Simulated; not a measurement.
# λ, α²F and ρ(T) of BaAgB in the AlB2 type

How good a conductor is BaAgB in the AlB2 type when only phonons scatter, and how much computing does the answer need?

Method: DFT PBE, scalar-relativistic, plane waves, PAW; PAW set soft_1.

Most raw output is cut from this account.

The structure was built from a prototype and need not be the compound's stable phase.

## 1. Starting point

Symmetry: P-6m2, No. 187, hexagonal system. The conventional cell has a = 4.580 Å, b = 4.580 Å, c = 4.809 Å, α = 90.00°, β = 90.00°, γ = 120.00°. Nearest to Ba lie 6 B at 3.57 Å and 6 Ag at 3.57 Å. Nearest to B lie 3 Ag at 2.64 Å and 6 Ba at 3.57 Å. Ag has 3 B at 2.64 Å and 6 Ba at 3.57 Å nearest. Farther neighbours are not listed.

## 2. Relaxing cell and atoms

Lattice constant and positions set the bands and the force constants, so the cell is relaxed first.

The input, input.yaml:

```yaml
crystal:
  lattice:
    - [4.57994, 0.0, 0.0]
    - [-2.28997, 3.96635, 0.0]
    - [0.0, 0.0, 4.80894]
  atoms:
    - { symbol: Ba, position: [0.0, 0.0, 0.0] }
    - { symbol: B, position: [0.33333333, 0.66666667, 0.5] }
    - { symbol: Ag, position: [0.66666667, 0.33333333, 0.5] }
kpoints:
  mp_grid: { grid: [9, 9, 6] }
hamiltonian:
  xc: pbe
  pseudopotentials: { kind: paw, paw: { folder: soft_1 } }
scf:
  occupations: { method: gaussian, width: 0.1 }
output:
  forces: true
  stress: true
  eigenvalues: true
relax:
  adjacent_minimum: "off"
  f_tol: 0.005
  max_steps: 80
  cell: { stress_tol: 0.05 }
```

Run with:

```sh
> dft run input.yaml --threads 4 --pin off --max-ram 12288MiB --backend cpu --events-out ev --progress --plain --runs-dir out
```

Elapsed: 18 s, on 4 threads of Arm Neoverse V2, shared host; peak memory 0.52 GiB; 66 s of CPU time.

The steps of the relaxation:

| step | energy less that of the first step (eV) | largest force component (eV/Å) | pressure (GPa) | volume (Å³) |
| --- | --- | --- | --- | --- |
| 1 | 0.0000 | 0.0000 | -6.58 | 87.36 |
| 2 | -0.3729 | 0.0000 | -3.49 | 76.44 |
| 3 | -0.4709 | 0.0000 | 1.37 | 68.12 |
| 4 | -0.5021 | 0.0000 | 0.56 | 68.96 |
| 5 | -0.5148 | 0.0000 | -0.13 | 69.71 |
| 6 | -0.5150 | 0.0000 | 0.01 | 69.51 |
| 7* | -0.5122 | 0.0000 | 0.00 | 69.51 |

Relaxation steps marked * repeat the geometry before them on a plane-wave basis chosen anew for their cell, so energy and pressure can jump there.

The run keeps the 12 symmetry operations that it works with, so distortions that break them were not tested.

| conventional cell, symmetrised | before | after | change |
| --- | --- | --- | --- |
| a (Å) | 4.580 | 4.035 | -11.9 % |
| b (Å) | 4.580 | 4.035 | -11.9 % |
| c (Å) | 4.809 | 4.930 | +2.5 % |
| volume (Å³/atom) | 29.12 | 23.17 | -20.4 % |

Final coordinates:

```xyz
3
Lattice="4.0351 0.0000 0.0000 -2.0176 3.4945 0.0000 0.0000 0.0000 4.9296" Properties=species:S:1:pos:R:3 pbc="T T T"
Ba    0.0000    0.0000    0.0000
B     0.0000    2.3297    2.4648
Ag    2.0176    1.1648    2.4648
```

This step gave:

```
pressure          : -0.002930 GPa
volume per atom   : 23.17 Å³/atom
metallic on mesh  : yes
gap on the k-mesh : 0 eV
```

The largest force is now zero by symmetry and the largest stress component 0.021 GPa.

## 3. Relaxing cell and atoms

The cell moved far, so the relaxation is started again from the new cell to confirm it.

input.yaml, the sections that differ from step 2:

```yaml
crystal:
  lattice:
    - [4.0351116293, 0.0, 0.0]
    - [-2.0175558146, 3.4945091781, 0.0]
    - [0.0, 0.0, 4.9296079713]
  atoms:
    - { symbol: Ba, position: [0.0, 0.0, 0.0] }
    - { symbol: B, position: [0.3333333333, 0.6666666667, 0.5] }
    - { symbol: Ag, position: [0.6666666667, 0.3333333333, 0.5] }
# kpoints, hamiltonian, scf, output, relax: as in step 2
```

It took 4.4 s on 4 threads; peak memory 0.47 GiB; 16 s of CPU time.

Little changed from the start: no atom moved by 0.005 Å and no cell edge by 0.1 %.

This step gave:

| Quantity | Value |
| --- | --- |
| pressure | -0.002928 GPa |

The largest force is now zero by symmetry and the largest stress component 0.021 GPa.

## 4. Tight relaxation

No force is left; the cell is relaxed once more with another smearing and tight thresholds.

Edit input.yaml of step 3 so:

```diff
@@ -15,3 +15,3 @@
 scf:
-  occupations: { method: gaussian, width: 0.1 }
+  occupations: { method: methfessel_paxton, width: 0.2 }
 output:
@@ -22,4 +22,4 @@
   adjacent_minimum: "off"
-  f_tol: 0.005
-  max_steps: 80
-  cell: { stress_tol: 0.05 }
+  f_tol: 0.001
+  max_steps: 60
+  cell: { stress_tol: 0.01 }
```

It took 8.8 s on 4 threads; peak memory 0.47 GiB.

The steps of the relaxation:

| step | energy less that of the first step (eV) | largest force component (eV/Å) | pressure (GPa) | volume (Å³) |
| --- | --- | --- | --- | --- |
| 1 | 0.0000 | 0.0000 | -0.02 | 69.51 |
| 2 | 0.0000 | 0.0000 | -0.02 | 69.51 |
| 3 | -0.0001 | 0.0000 | 0.02 | 69.44 |
| 4 | -0.0001 | 0.0000 | -0.01 | 69.48 |
| 5 | -0.0001 | 0.0000 | -0.01 | 69.48 |

The log counts 1 steps on a newly chosen plane-wave basis, not all of them marked here; energy and pressure can jump at such steps.

| conventional cell, symmetrised | before | after | change |
| --- | --- | --- | --- |
| a (Å) | 4.035 | 4.030 | -0.1 % |
| b (Å) | 4.035 | 4.030 | -0.1 % |
| c (Å) | 4.930 | 4.939 | +0.2 % |
| volume (Å³/atom) | 23.17 | 23.16 | -0.0 % |

The relaxed structure:

```cif
data_structure
_symmetry_space_group_name_H-M 'P 1'
_symmetry_Int_Tables_number 1
_cell_length_a 4.0304
_cell_length_b 4.0304
_cell_length_c 4.9391
_cell_angle_alpha 90.000
_cell_angle_beta 90.000
_cell_angle_gamma 120.000
_cell_volume 69.48
loop_
_atom_site_label
_atom_site_type_symbol
_atom_site_fract_x
_atom_site_fract_y
_atom_site_fract_z
_atom_site_occupancy
Ba1 Ba 0.00000 0.00000 0.00000 1
B2 B 0.33333 0.66667 0.50000 1
Ag3 Ag 0.66667 0.33333 0.50000 1
```

This step gave:

* pressure: -0.005539 GPa
* volume per atom: 23.16 Å³/atom

The largest force is now zero by symmetry and the largest stress component 0.0088 GPa, small enough for phonons.

## 5. Phonons by linear response: q 2×2×2, k 4×4×4

Before any scattering is computed, the phonons show whether the structure is a minimum.

The input, input.yaml:

```yaml
crystal:
  lattice:
    - [4.0304087032, 0.0, 0.0]
    - [-2.0152043516, 3.4904363247, 0.0]
    - [0.0, 0.0, 4.9390830191]
  atoms:
    - { symbol: Ba, position: [0.0, 0.0, 0.0] }
    - { symbol: B, position: [0.3333333333, 0.6666666667, 0.5] }
    - { symbol: Ag, position: [0.6666666667, 0.3333333333, 0.5] }
kpoints:
  mp_grid: { grid: [4, 4, 4] }
hamiltonian:
  xc: pbe
  pseudopotentials: { kind: paw, paw: { folder: soft_1 } }
scf:
  occupations: { method: methfessel_paxton, width: 0.2 }
output:
  eigenvalues: true
phonons:
  method: dfpt
  qmesh: [2, 2, 2]
  temperatures: { t_max: 1000, t_step: 50 }
  qpath:
    path:
      - [[0.0, 0.0, 0.0], [0.5, 0.0, 0.0], [0.33333333, 0.33333333, 0.0], [0.0, 0.0, 0.0], [0.0, 0.0, 0.5], [0.5, 0.0, 0.5], [0.33333333, 0.33333333, 0.5], [0.0, 0.0, 0.5]]
      - [[0.5, 0.0, 0.5], [0.5, 0.0, 0.0]]
      - [[0.33333333, 0.33333333, 0.5], [0.33333333, 0.33333333, 0.0]]
    npoints: 10
```

It took 26 s on 4 threads; peak memory 0.57 GiB; 97 s of CPU time.

Numbers from this step:

```yaml
zero_point_energy: 0.07682 eV/cell
share_of_imaginary_modes_in_the_plain_interpolation_between_solved_wavevectors: 0
highest_frequency_solved_or_plainly_interpolated: 334.6 cm⁻¹
debye_temperature_second_moment: 311 K
```

Solved on the 2×2×2 mesh alone; all other wavevectors are interpolated. The phonon branches at the labelled points (cm⁻¹):

| point | branch 1 | branch 2 | branch 3 | branch 4 | branch 5 | branch 6 | branch 7 | branch 8 | branch 9 |
| --- | --- | --- | --- | --- | --- | --- | --- | --- | --- |
| Γ | 0 | 0 | 0 | 81 | 81 | 104 | 179 | 260 | 260 |
| halfway | 35 | 48 | 75 | 85 | 96 | 100 | 157 | 286 | 295 |
| M | 41 | 52 | 89 | 91 | 92 | 116 | 142 | 311 | 328 |
| halfway | 54 | 57 | 86 | 92 | 94 | 117 | 136 | 317 | 329 |
| K | 62 | 67 | 84 | 89 | 96 | 118 | 130 | 325 | 328 |
| halfway | 44 | 51 | 73 | 93 | 98 | 100 | 151 | 294 | 302 |
| Γ | 0 | 0 | 0 | 81 | 81 | 104 | 179 | 260 | 260 |
| halfway | 30 | 30 | 55 | 75 | 75 | 110 | 219 | 245 | 245 |
| A | 52 | 52 | 60 | 60 | 82 | 103 | 229 | 229 | 258 |
| halfway | 49 | 61 | 64 | 71 | 103 | 112 | 213 | 276 | 281 |
| L | 42 | 69 | 70 | 79 | 112 | 123 | 153 | 318 | 325 |
| halfway | 32 | 62 | 82 | 88 | 109 | 122 | 145 | 322 | 329 |
| H | 24 | 60 | 89 | 100 | 101 | 121 | 134 | 328 | 335 |
| halfway | 44 | 60 | 70 | 76 | 105 | 114 | 200 | 286 | 293 |
| A | 52 | 52 | 60 | 60 | 82 | 103 | 229 | 229 | 258 |
| jump to L | 42 | 69 | 70 | 79 | 112 | 123 | 153 | 318 | 325 |
| halfway | 46 | 53 | 81 | 88 | 105 | 120 | 146 | 318 | 323 |
| M | 41 | 52 | 89 | 91 | 92 | 116 | 142 | 311 | 328 |
| jump to H | 24 | 60 | 89 | 100 | 101 | 121 | 134 | 328 | 335 |
| halfway | 42 | 70 | 75 | 95 | 112 | 113 | 132 | 326 | 331 |
| K | 62 | 67 | 84 | 89 | 96 | 118 | 130 | 325 | 328 |

Lowest modes at the softest wavevector of the mesh. Modes at q = (0.500, 0.500, 0.000), with each element's share of the kinetic energy:

| mode | frequency (cm⁻¹) | Ba % | B % | Ag % |
| --- | --- | --- | --- | --- |
| 1 | 41.0 | 67 | 0 | 33 |
| 2 | 51.7 | 92 | 8 | 0 |
| 3 | 89.3 | 41 | 1 | 58 |
| 4 | 91.3 | 33 | 3 | 64 |
| 5 | 91.5 | 1 | 8 | 91 |
| 6 | 116.4 | 59 | 0 | 41 |

Displacements in mode 1 (41.0 cm⁻¹), the largest set to 1, in the home cell:
```
Ba1  0.58  1.00  0.00
B2  -0.13 -0.22  0.00
Ag3  0.46  0.80  0.00
```

Displacements in mode 6 (116.4 cm⁻¹), the largest set to 1, in the home cell:
```
Ba1  1.00 -0.58  0.00
B2   0.05 -0.03  0.00
Ag3  0.94 -0.54  0.00
```

Among the solved wavevectors the lowest mode, translations apart, is 41 cm⁻¹, so these are real on this k mesh.

## 6. Electron–phonon run: q 2×2×2, k 4×4×4, scattering 8×8×8

A first run on coarse meshes.

Edit input.yaml of step 5 so:

```diff
@@ -28 +28,6 @@
     npoints: 10
+  electrical_resistivity:
+    mesh: [8, 8, 8]
+    temperatures: [20.0, 50.0, 77.0, 100.0, 150.0, 200.0, 300.0, 400.0, 600.0, 800.0]
+  superconductivity: { mesh: [8, 8, 8], eliashberg_equations: false }
+  electron_occupations: "off"
```

It took 47 s on 4 threads; peak memory 0.9 GiB; 2.8 min of CPU time.

Numbers from this step:

```
resistivity at 300 K                 : 99.01 μΩ cm, mean of the axes
coupling constant λ                  : 1.044
density of states at the Fermi level : 1.252 states/eV a spin and cell
log mean phonon energy ħω_log        : 12.33 meV
transport coupling constant λ_tr     : 1.281, 1.281, 1.002 (xx, yy, zz)
Drude plasma energy                  : 5.259, 5.259, 2.465 eV (xx, yy, zz)
resistivity times mean free path     : 11.06, 11.06, 22.15 × 10⁻¹⁶ Ω m² (xx, yy, zz)
second-moment phonon energy ħω₂      : 18.52 meV
```

The Eliashberg function α²F has structure finer than the step of the table below, so its rows give means over 1 meV, whole bins alone (the curve runs from 0.161 to 41.1 meV). Peaks (meV: height): α²F 5.6: 0.416, 6.6: 0.352, 9.5: 0.302, 13.4: 0.281, 17.9: 0.789, 39.5: 0.576, 40.2: 0.580; α²F tr 5.6: 0.453, 6.6: 0.417, 9.5: 0.327, 13.4: 0.331, 17.9: 0.991, 39.5: 0.901, 40.2: 0.883.

Table of Eliashberg function α²F by phonon energy; means over each step:

| phonon energy (meV) | α²F | α²F tr |
| --- | --- | --- |
| 1 | 8.2e-5 | 7.7e-5 |
| 2 | 0.00117 | 7.7e-4 |
| 3 | 0.0131 | 0.0102 |
| 4 | 0.0747 | 0.0714 |
| 5 | 0.236 | 0.256 |
| 6 | 0.320 | 0.358 |
| 7 | 0.234 | 0.258 |
| 8 | 0.163 | 0.160 |
| 9 | 0.183 | 0.179 |
| 10 | 0.288 | 0.311 |
| 11 | 0.211 | 0.247 |
| 12 | 0.152 | 0.169 |
| 13 | 0.207 | 0.242 |
| 14 | 0.170 | 0.196 |
| 15 | 0.0806 | 0.0967 |
| 16 | 0.0587 | 0.0828 |
| 17 | 0.468 | 0.623 |
| 18 | 0.730 | 0.913 |
| 19 | 0.564 | 0.674 |
| 20 | 0.354 | 0.414 |
| 21 | 0.253 | 0.287 |
| 22 | 0.193 | 0.207 |
| 23 | 0.139 | 0.145 |
| 24 | 0.103 | 0.104 |
| 25 | 0.0803 | 0.0776 |
| 26 | 0.0615 | 0.0567 |
| 27 | 0.0482 | 0.0416 |
| 28 | 0.0364 | 0.0280 |
| 29 | 0.0411 | 0.0235 |
| 30 | 0.0355 | 0.0190 |
| 31 | 0.0849 | 0.0566 |
| 32 | 0.111 | 0.0777 |
| 33 | 0.157 | 0.116 |
| 34 | 0.168 | 0.151 |
| 35 | 0.188 | 0.196 |
| 36 | 0.204 | 0.237 |
| 37 | 0.225 | 0.286 |
| 38 | 0.301 | 0.419 |
| 39 | 0.439 | 0.656 |
| 40 | 0.520 | 0.813 |

Some states were left unconverged by the eigensolver. By its own test the run is not converged in the mesh. λ = 1.04 and 99.0 μΩ cm at 300 K. The run's own test puts 59 % between its two finest meshes on the component of the resistivity at 300 K that moves most, so it is not converged. By the run's own test λ moves by 11 % between its two finest scattering meshes.

## 7. Resistivity: q 3×3×2, k 6×6×4, scattering 12×12×8

The next rung changes the q mesh, which sets the reach of the force constants and couplings; the k mesh of the density and its response; the scattering mesh, which samples the Fermi surface; the phonon self-energy between the q points, now taken in.

Edit input.yaml of step 6 so:

```diff
@@ -10,3 +10,3 @@
 kpoints:
-  mp_grid: { grid: [4, 4, 4] }
+  mp_grid: { grid: [6, 6, 4] }
 hamiltonian:
@@ -20,3 +20,3 @@
   method: dfpt
-  qmesh: [2, 2, 2]
+  qmesh: [3, 3, 2]
   temperatures: { t_max: 1000, t_step: 50 }
@@ -29,5 +29,4 @@
   electrical_resistivity:
-    mesh: [8, 8, 8]
+    mesh: [12, 12, 8]
     temperatures: [20.0, 50.0, 77.0, 100.0, 150.0, 200.0, 300.0, 400.0, 600.0, 800.0]
-  superconductivity: { mesh: [8, 8, 8], eliashberg_equations: false }
-  electron_occupations: "off"
+  superconductivity: { mesh: [12, 12, 8] }
```

Elapsed: 6.3 min, on 4 threads; peak memory 5 GiB.

This step gave:

* zero point energy: 0.08147 eV/cell
* highest frequency, solved or plainly interpolated: 331.6 cm⁻¹
* Debye temperature (second moment): 326 K
* resistivity at 300 K: 112.3 μΩ cm, mean of the axes
* coupling constant λ: 1.224
* density of states at the Fermi level: 1.186 states/eV a spin and cell
* log mean phonon energy ħω_log: 10.62 meV
* transport coupling constant λ_tr: 1.521, 1.521, 1.192 (xx, yy, zz)
* Drude plasma energy: 5.242, 5.242, 2.541 eV (xx, yy, zz)
* resistivity times mean free path: 10.76, 10.76, 23.51 × 10⁻¹⁶ Ω m² (xx, yy, zz)
* second-moment phonon energy ħω₂: 16.72 meV

Phonon-limited, linearised Boltzmann equation on a 12x12x8 mesh. The resistivity by temperature; values in μΩ cm:

| temperature (K) | along x | along z |
| --- | --- | --- |
| 20 | 0.595 | 2.17 |
| 50 | 5.14 | 18.6 |
| 77 | 10.9 | 39.2 |
| 100 | 16.0 | 57.5 |
| 150 | 27.4 | 97.5 |
| 200 | 38.7 | 137 |
| 300 | 61.1 | 215 |
| 400 | 83.4 | 292 |
| 600 | 128 | 448 |
| 800 | 172 | 599 |

The run reports squared frequencies that differ by up to 94 % between the solve mesh and the fine mesh. Some states were left unconverged by the eigensolver. By its own test the run is not converged in the mesh. λ = 1.22 and 112 μΩ cm at 300 K, against 1.04 and 99.0 in the run with q 2×2×2, k 4×4×4, scattering 8×8×8 (+17.2 % and +13.4 %). N(E_F) moves by -5.3 % and the coupling-weighted phonon energy by -9.8 %; λ goes as N/ω², which would give +16.3 % if the matrix elements stayed. The run's own test puts 144 % between its two finest meshes on the component of the resistivity at 300 K that moves most, more than that change. By the run's own test λ moves by 9 % between its two finest scattering meshes.

[end of part 1 of 2]

[Logs are printed without paths, hosts, clocks, repeated set-up lines and the standing remarks that a program may print on its own settings, such as how far it seeks lower states.]

[Hosts, paths, dates, database ids (printed as entryN), source tags and the programs' standing remarks are cut or masked in the printed files.]
